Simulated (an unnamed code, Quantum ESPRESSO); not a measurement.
# Na(110), 5 layers against a metal electrode, part 2 of 5

Aim: potential against charge for Na(110), 5 layers facing a metal electrode, and the capacitance that follows.

Quantum ESPRESSO 7.5; plane-wave DFT, PBE, GBRV ultrasoft pseudopotentials; geometry by the unnamed code with PAW datasets.

So far. Step 2 (Relaxation with the unnamed code):  Held were the atoms numbered 1, 2 and 3; the forces quoted are those on the free ones.

## 3. Self-consistent run: charge -0.038 e

ESM with bc3 puts vacuum below and a metal electrode at the cell's upper end, z = c/2, which holds the counter charge and sets the zero of potential. tot_charge counts missing electrons, so a negative value adds electrons. The energies and forces that the log prints for charged cells are not used here.

Level of this step: plane-wave DFT, PBE, GBRV ultrasoft pseudopotentials (Quantum ESPRESSO 7.5).

Contents of q0.in:

```
&control
  prefix = 'q0'
  outdir = './out'
  pseudo_dir = './pseudo'
  calculation = 'scf'
  tprnfor = .true.
/
&system
  ibrav = 0
  nat = 5
  ntyp = 1
  ecutwfc = 40
  ecutrho = 200
  occupations = 'smearing'
  smearing = 'mv'
  degauss = 0.02
  assume_isolated = 'esm'
  esm_bc = 'bc3'
  tot_charge = -0.038
/
&electrons
  conv_thr = 1e-08
  mixing_beta = 0.4
  electron_maxstep = 120
  mixing_mode = 'local-TF'
/
ATOMIC_SPECIES
  Na  22.9898  na_pbe_v1.5.uspp.F.UPF
CELL_PARAMETERS angstrom
  2.99106168440000 -2.11500000000000 0.00000000000000
  2.99106168440000 2.11500000000000 0.00000000000000
  0.00000000000000 0.00000000000000 26.96424673770000
ATOMIC_POSITIONS crystal
  Na  0.000000000000 0.000000000000 -0.163702037060
  Na  0.500000000000 0.500000000000 -0.052775085760
  Na  0.000000000000 0.000000000000 0.058151865540
  Na  0.500000000000 0.500000000000 0.166716836391
  Na  0.000000000000 0.000000000000 0.274960476028
K_POINTS automatic
  8 8 1 0 0 0
```

Run with:

```sh
$ OMP_NUM_THREADS=1 mpirun -n 4 pw.x -nk 4 -in q0.in > q0.out
```

What it wrote:

```text
Program PWSCF v.7.5 starts
[citation notice left out]

     Parallel version (MPI & OpenMP), running on       4 processor cores
     Number of MPI processes:                 4
     Threads/MPI process:                     1

     MPI processes distributed on     1 nodes
[...]
Current dimensions of program PWSCF are:
     Max number of different atomic species (ntypx) = 10
     Max number of k-points (npk) =  40000
     Max angular momentum in pseudopotentials (lmaxx) =  4
     Message from routine setup:
     using ibrav=0 with symmetry is DISCOURAGED, use correct ibrav instead

     K-points division:     npool     =       4
     Subspace diagonalization in iterative solution of the eigenvalue problem:
     a serial algorithm will be used

     G-vector sticks info
     --------------------
     sticks:   dense  smooth     PW     G-vecs:    dense   smooth      PW
     Sum         713     571    173               109997    78475   13445

     Using Slab Decomposition

     bravais-lattice index     =            0
     lattice parameter (alat)  =       6.9226  a.u.
     unit-cell volume          =    2302.2402 (a.u.)^3
     number of atoms/cell      =            5
     number of atomic types    =            1
     number of electrons       =        45.04
     number of Kohn-Sham states=           27
     kinetic-energy cutoff     =      40.0000  Ry
     charge density cutoff     =     200.0000  Ry
     scf convergence threshold =      1.0E-08
     mixing beta               =       0.4000
     number of iterations used =            8  local-TF  mixing
     Exchange-correlation=  SLA  PW   PBX  PBC
                           (   1   4   3   4   0   0   0)

     Effective Screening Medium Method
     =================================
     Boundary Conditions: Vacuum-Slab-Metal
     total charge in unit cell        =  -0.0380
     grid points for fit at edges     =        4

     celldm(1)=   6.922610  celldm(2)=   0.000000  celldm(3)=   0.000000
     celldm(4)=   0.000000  celldm(5)=   0.000000  celldm(6)=   0.000000

     crystal axes: (cart. coord. in units of alat)
               a(1) = (   0.816497  -0.577350   0.000000 )
               a(2) = (   0.816497   0.577350   0.000000 )
               a(3) = (   0.000000   0.000000   7.360669 )

     reciprocal axes: (cart. coord. in units 2 pi/alat)
               b(1) = (  0.612372 -0.866025  0.000000 )
               b(2) = (  0.612372  0.866025 -0.000000 )
               b(3) = ( -0.000000  0.000000  0.135857 )

     PseudoPot. # 1 for Na read from file:
     ./pseudo/na_pbe_v1.5.uspp.F.UPF
     Pseudo is Ultrasoft, Zval =  9.0
     Generated by new atomic code, or converted to UPF format
     Using radial grid of  819 points,  5 beta functions with:
                l(1) =   0
                l(2) =   0
                l(3) =   1
                l(4) =   1
                l(5) =   2
     Q(r) pseudized with  8 coefficients,  rinner =    1.250   1.250   1.250
                                                       1.250   1.250

     atomic species   valence    mass     pseudopotential
     Na                9.00    22.98980     Na( 1.00)

      4 Sym. Ops. (no inversion) found

   Cartesian axes

     site n.     atom                  positions (alat units)
         1        Na     tau(   1) = (   0.0000000   0.0000000  -1.2049565  )
         2        Na     tau(   2) = (   0.8164966   0.0000000  -0.3884599  )
         3        Na     tau(   3) = (   0.0000000   0.0000000   0.4280366  )
         4        Na     tau(   4) = (   0.8164966   0.0000000   1.2271475  )
         5        Na     tau(   5) = (   0.0000000   0.0000000   2.0238931  )

     number of k points=    21  Marzari-Vanderbilt smearing, width (Ry)=  0.0200
                       cart. coord. in units 2pi/alat
        k(    1) = (   0.0000000   0.0000000   0.0000000), wk =   0.0312500
        k(    2) = (   0.0765466   0.1082532   0.0000000), wk =   0.1250000
        k(    3) = (   0.1530931   0.2165064   0.0000000), wk =   0.1250000
        k(    4) = (   0.2296397   0.3247595   0.0000000), wk =   0.1250000
        k(    5) = (  -0.3061862  -0.4330127   0.0000000), wk =   0.0625000
        k(    6) = (   0.1530931   0.0000000   0.0000000), wk =   0.0625000
        k(    7) = (   0.2296397   0.1082532   0.0000000), wk =   0.1250000
        k(    8) = (   0.3061862   0.2165064   0.0000000), wk =   0.1250000
        k(    9) = (  -0.2296397  -0.5412659   0.0000000), wk =   0.1250000
        k(   10) = (  -0.1530931  -0.4330127   0.0000000), wk =   0.1250000
[...]
k(   21) = (  -0.6123724   0.0000000   0.0000000), wk =   0.0312500

     Dense  grid:   109997 G-vectors     FFT dimensions: (  32,  32, 240)

     Smooth grid:    78475 G-vectors     FFT dimensions: (  27,  27, 216)

     Initial potential from superposition of free atoms

     starting charge      44.9685, renormalised to      45.0380

     negative rho (up, down):  4.778E-04 0.000E+00
     Starting wfcs are   25 randomized atomic wfcs +    2 random wfcs

     Self-consistent Calculation

     iteration #  1     ecut=    40.00 Ry     beta= 0.40
     Davidson diagonalization with overlap
     c_bands:  1 eigenvalues not converged
     c_bands:  1 eigenvalues not converged
     c_bands:  1 eigenvalues not converged
     c_bands:  1 eigenvalues not converged
     c_bands:  1 eigenvalues not converged
     ethr =  1.00E-02,  avg # of iterations = 18.9

     negative rho (up, down):  1.650E-03 0.000E+00

     total energy              =    -476.66736043 Ry
     estimated scf accuracy    <       2.20276514 Ry

     iteration #  2     ecut=    40.00 Ry     beta= 0.40
[...]
negative rho (up, down):  5.844E-03 0.000E+00

[...]
total energy              =    -476.58934678 Ry
     estimated scf accuracy    <       0.96433759 Ry

     iteration #  3     ecut=    40.00 Ry     beta= 0.40
[...]
negative rho (up, down):  3.513E-03 0.000E+00

[...]
total energy              =    -476.65278135 Ry
     estimated scf accuracy    <       0.05297566 Ry

     iteration #  4     ecut=    40.00 Ry     beta= 0.40
[...]
c_bands:  1 eigenvalues not converged
     c_bands:  2 eigenvalues not converged
[...]
estimated scf accuracy    <       0.02465280 Ry

     iteration #  7     ecut=    40.00 Ry     beta= 0.40
[...]
negative rho (up, down):  2.380E-03 0.000E+00

[...]
total energy              =    -476.70919441 Ry
     estimated scf accuracy    <       0.02400867 Ry

     iteration #  8     ecut=    40.00 Ry     beta= 0.40
[...]
negative rho (up, down):  3.753E-03 0.000E+00

[...]
total energy              =    -476.71487417 Ry
     estimated scf accuracy    <       0.01370866 Ry

     iteration #  9     ecut=    40.00 Ry     beta= 0.40
[...]
negative rho (up, down):  9.040E-04 0.000E+00

[...]
total energy              =    -476.70394641 Ry
     estimated scf accuracy    <       0.01650374 Ry

     iteration # 10     ecut=    40.00 Ry     beta= 0.40
[...]
negative rho (up, down):  5.933E-04 0.000E+00

[...]
total energy              =    -476.70364269 Ry
     estimated scf accuracy    <       0.02179819 Ry

     iteration # 11     ecut=    40.00 Ry     beta= 0.40
[...]
negative rho (up, down):  6.370E-06 0.000E+00

[...]
total energy              =    -476.71140373 Ry
     estimated scf accuracy    <       0.00260153 Ry

     iteration # 12     ecut=    40.00 Ry     beta= 0.40
[...]
c_bands:  1 eigenvalues not converged
     c_bands:  1 eigenvalues not converged
     c_bands:  1 eigenvalues not converged
     c_bands:  1 eigenvalues not converged
     c_bands:  1 eigenvalues not converged
     c_bands:  2 eigenvalues not converged
[...]
negative rho (up, down):  3.799E-05 0.000E+00

[...]
total energy              =    -476.71490481 Ry
     estimated scf accuracy    <       0.00539565 Ry

     iteration # 13     ecut=    40.00 Ry     beta= 0.40
[...]
c_bands:  1 eigenvalues not converged
[...]
total energy              =    -476.71375527 Ry
     estimated scf accuracy    <       0.00020444 Ry

     iteration # 14     ecut=    40.00 Ry     beta= 0.40
[...]
c_bands:  1 eigenvalues not converged
[...]
total energy              =    -476.71215395 Ry
     estimated scf accuracy    <       0.00036418 Ry

[...]
iteration # 19     ecut=    40.00 Ry     beta= 0.40
[...]
total energy              =    -476.71162849 Ry
     estimated scf accuracy    <       0.00000717 Ry

     iteration # 20     ecut=    40.00 Ry     beta= 0.40
[...]
total energy              =    -476.71149251 Ry
     estimated scf accuracy    <       0.00000137 Ry

     iteration # 21     ecut=    40.00 Ry     beta= 0.40
[...]
total energy              =    -476.71153120 Ry
     estimated scf accuracy    <       0.00000116 Ry

     iteration # 22     ecut=    40.00 Ry     beta= 0.40
[...]
total energy              =    -476.71140198 Ry
     estimated scf accuracy    <       0.00000095 Ry

     iteration # 23     ecut=    40.00 Ry     beta= 0.40
[...]
total energy              =    -476.71144408 Ry
     estimated scf accuracy    <       0.00000002 Ry

     iteration # 24     ecut=    40.00 Ry     beta= 0.40
[...]
c_bands:  1 eigenvalues not converged
     c_bands:  1 eigenvalues not converged
     c_bands:  2 eigenvalues not converged
     c_bands:  1 eigenvalues not converged
[...]
total energy              =    -476.71143569 Ry
     estimated scf accuracy    <       0.00000008 Ry

     iteration # 25     ecut=    40.00 Ry     beta= 0.40
[...]
c_bands:  1 eigenvalues not converged
[...]
total energy              =    -476.71144351 Ry
     estimated scf accuracy    <       0.00000004 Ry

     iteration # 26     ecut=    40.00 Ry     beta= 0.40
[...]
End of self-consistent calculation

          k = 0.0000 0.0000 0.0000 (  9725 PWs)   bands (ev):

   -54.1807 -54.1462 -53.9958 -53.9687 -53.9371 -26.1118 -26.0850 -26.0836
   -26.0777 -26.0515 -26.0492 -25.9174 -25.9091 -25.9032 -25.8935 -25.8827
   -25.8751 -25.8566 -25.8499 -25.8436  -4.0808  -3.7081  -3.0591  -2.1943
    -1.1902  -0.3220   0.5787

          k = 0.0765 0.1083 0.0000 (  9796 PWs)   bands (ev):

   -54.1805 -54.1461 -53.9957 -53.9685 -53.9370 -26.1114 -26.0879 -26.0843
   -26.0773 -26.0541 -26.0502 -25.9169 -25.9113 -25.9047 -25.8930 -25.8848
   -25.8768 -25.8564 -25.8517 -25.8451  -3.8780  -3.5065  -2.8592  -1.9966
    -0.9955  -0.1349   0.7732

          k = 0.1531 0.2165 0.0000 (  9809 PWs)   bands (ev):

   -54.1802 -54.1458 -53.9953 -53.9682 -53.9367 -26.1104 -26.0963 -26.0846
   -26.0763 -26.0624 -26.0507 -25.9188 -25.9157 -25.9061 -25.8927 -25.8913
   -25.8786 -25.8585 -25.8560 -25.8466  -3.2741  -2.9059  -2.2638  -1.4081
    -0.4163   0.4268   1.3437

          k = 0.2296 0.3248 0.0000 (  9809 PWs)   bands (ev):

   -54.1799 -54.1455 -53.9950 -53.9679 -53.9364 -26.1095 -26.1047 -26.0848
   -26.0753 -26.0708 -26.0509 -25.9270 -25.9147 -25.9067 -25.9002 -25.8909
   -25.8794 -25.8658 -25.8558 -25.8470  -2.2824  -1.9196  -1.2871  -0.4503
     0.4326   0.9104   1.1882

          k =-0.3062-0.4330 0.0000 (  9826 PWs)   bands (ev):

   -54.1798 -54.1453 -53.9949 -53.9678 -53.9362 -26.1091 -26.1082 -26.0849
   -26.0749 -26.0744 -26.0510 -25.9304 -25.9143 -25.9068 -25.9036 -25.8906
   -25.8796 -25.8688 -25.8558 -25.8471  -0.9341  -0.9196  -0.6003  -0.5579
    -0.1278   0.2928   0.9522

          k = 0.1531 0.0000 0.0000 (  9799 PWs)   bands (ev):

   -54.1804 -54.1460 -53.9956 -53.9684 -53.9369 -26.1112 -26.0878 -26.0867
   -26.0771 -26.0534 -26.0532 -25.9166 -25.9109 -25.9074 -25.8928 -25.8845
   -25.8794 -25.8562 -25.8516 -25.8477  -3.8105  -3.4394  -2.7927  -1.9308
    -0.9305  -0.0723   0.8393

[...]
the Fermi energy is    -0.9349 ev

!    total energy              =    -476.71145219 Ry
     estimated scf accuracy    <          7.9E-09 Ry
     smearing contrib. (-TS)   =      -0.00008400 Ry
     internal energy E=F+TS    =    -476.71136819 Ry

     The total energy is F=E-TS. E is the sum of the following terms:
     one-electron contribution =  -20740.56239510 Ry
     hartree contribution      =   10367.85067657 Ry
     xc contribution           =     -71.51838610 Ry
     ewald contribution        =    9967.51873643 Ry

     convergence has been achieved in  26 iterations

     Forces acting on atoms (cartesian axes, Ry/au):

     atom    1 type  1   force =     0.00000000    0.00000000    0.00076867
     atom    2 type  1   force =     0.00000000    0.00000000   -0.00021636
     atom    3 type  1   force =     0.00000000    0.00000000   -0.00098274
     atom    4 type  1   force =     0.00000000    0.00000000   -0.00006557
     atom    5 type  1   force =     0.00000000    0.00000000    0.00050090

     Total force =     0.001363     Total SCF correction =     0.000352
     SCF correction compared to forces is large: reduce conv_thr to get better values

[...]
=------------------------------------------------------------------------------=
   JOB DONE.
=------------------------------------------------------------------------------=
[...]
```

Hardware: 4 MPI ranks of Intel Xeon Platinum 8375C at 2.90GHz (Ice Lake), shared host.

Numbers from this step:

- Fermi energy: -0.9349 eV
- slope of the potential below: -0.003497 eV/Å
- vacuum line at the lower end of the cell, over the Fermi level: 2.861 eV
- slope of the potential above: -0.5368 eV/Å
- vacuum line at the upper end of the cell, over the Fermi level: 0.9374 eV

The potential energy, planar mean oscillates, so the rows of the table below give means over windows of 2.92 Å about each position, cut where the curve ends. Its maxima inside the range that stand out by 2 % of the span (Å: eV): -4.4: 23.5, -2.9: 1.83, -1.5: 23.5, 0.1: 1.85, 1.6: 23.7, 3.0: 1.77, 4.5: 23.7, 6.0: 1.72, 7.4: 23.6, 9.9: 2.51. Its minima: -5.2: 0.233, -3.6: 0.607, -2.2: 0.534, -0.7: 0.591, 0.8: 0.538, 2.4: 0.527, 3.7: 0.519, 5.3: 0.462, 6.6: 0.519, 8.2: 0.242.

Electrostatic potential energy of an electron; zero at the Fermi level. The potential energy, planar mean by z; means over each step:

```csv
z (Å),"potential energy, planar mean (eV)"
-12.02,2.86
-9.10,2.84
-6.18,2.86
-3.26,6.98
-0.34,7.10
2.58,7.31
5.50,7.32
8.42,7.27
11.34,2.01
```

The run needed 26 iterations to bring the estimated error under 1e-08 Ry.

Inside the slab this potential holds the local part of the pseudopotentials, which can be repulsive at the nuclei; only its value in the vacuum has a meaning of its own.

Gauss's law asks for a slope of 180.95 q/A = -0.543 eV/Å in the gap; the run gives -0.537.

## 4. SCF with pw.x: charge -0.019 e

The charge is stepped; where the run before has converged, its density is the start.

q1.in is the input of step 3 with these lines changed:

```diff
@@ -1,3 +1,3 @@
 &control
-  prefix = 'q0'
+  prefix = 'q1'
   outdir = './out'
@@ -18,3 +18,3 @@
   esm_bc = 'bc3'
-  tot_charge = -0.038
+  tot_charge = -0.019
 /
@@ -25,2 +25,3 @@
   mixing_mode = 'local-TF'
+  startingpot = 'file'
 /
```

Run with:

```sh
$ cp -r out/q0.save out/q1.save
$ OMP_NUM_THREADS=1 mpirun -n 4 pw.x -nk 4 -in q1.in > q1.out
```

What it wrote:

```text
[banner, memory and clock lines left out]
Program PWSCF v.7.5 starts
[...]
Message from routine setup:
[...]
number of electrons       =        45.02
     number of Kohn-Sham states=           27
     kinetic-energy cutoff     =      40.0000  Ry
     charge density cutoff     =     200.0000  Ry
[...]
number of k points=    21  Marzari-Vanderbilt smearing, width (Ry)=  0.0200
[...]
Dense  grid:   109997 G-vectors     FFT dimensions: (  32,  32, 240)
[...]
The initial density is read from file :
[...]
Starting wfcs are   25 randomized atomic wfcs +    2 random wfcs
[...]
negative rho (up, down):  2.059E-04 0.000E+00
[...]
estimated scf accuracy    <       1.00563817 Ry
[...]
negative rho (up, down):  2.172E-04 0.000E+00
[...]
estimated scf accuracy    <       0.30357226 Ry
[...]
estimated scf accuracy    <       0.02339699 Ry
[...]
estimated scf accuracy    <       0.00673796 Ry
[...]
estimated scf accuracy    <       0.00218532 Ry
[...]
estimated scf accuracy    <       0.00386261 Ry
[...]
estimated scf accuracy    <       0.00285309 Ry
[...]
estimated scf accuracy    <       0.00186185 Ry
[...]
estimated scf accuracy    <       0.00037632 Ry
[...]
estimated scf accuracy    <       0.00042843 Ry
[...]
estimated scf accuracy    <       0.00004457 Ry
[...]
estimated scf accuracy    <       0.00001910 Ry
[...]
estimated scf accuracy    <       0.00000478 Ry
[...]
estimated scf accuracy    <       0.00000283 Ry
[...]
estimated scf accuracy    <       0.00000132 Ry
[...]
estimated scf accuracy    <       0.00000049 Ry
[...]
estimated scf accuracy    <       0.00000042 Ry
[...]
estimated scf accuracy    <       0.00000018 Ry
[...]
estimated scf accuracy    <       0.00000001 Ry
[...]
estimated scf accuracy    <       0.00000001 Ry
[...]
the Fermi energy is    -1.8236 ev
!    total energy              =    -476.70745595 Ry
     estimated scf accuracy    <          4.5E-09 Ry
     smearing contrib. (-TS)   =      -0.00010751 Ry
     internal energy E=F+TS    =    -476.70734844 Ry
[...]
one-electron contribution =  -20737.59163907 Ry
     hartree contribution      =   10364.88020898 Ry
     xc contribution           =     -71.51465479 Ry
     ewald contribution        =    9967.51873643 Ry
     convergence has been achieved in  21 iterations
[...]
Total force =     0.001363     Total SCF correction =     0.000225
[...]
```

Hardware: 4 MPI ranks.

Read from the output:

| Item | Value |
| --- | --- |
| Fermi energy | -1.824 eV |
| vacuum line at the lower end of the cell, over the Fermi level | 2.834 eV |
| slope of the potential above | -0.2688 eV/Å |
| vacuum line at the upper end of the cell, over the Fermi level | 1.825 eV |

The electrode's potential over the Fermi level goes from 0.937 to 1.825 eV, the far face's from 2.861 to 2.834 eV.

(Continued in part 3 of 5.)

[Logs are printed without paths, hosts, clocks, repeated set-up lines and the standing remarks that a program may print on its own settings, such as how far it seeks lower states.]

[Hosts, paths, dates, database ids (printed as entryN), source tags and the programs' standing remarks are cut or masked in the printed files.]

[Maps of the electrostatic potential energy from the unnamed code leave out the sawtooth potential of an applied field or a dipole correction, so their vacuum need not be flat; planar profiles and work functions include it.]
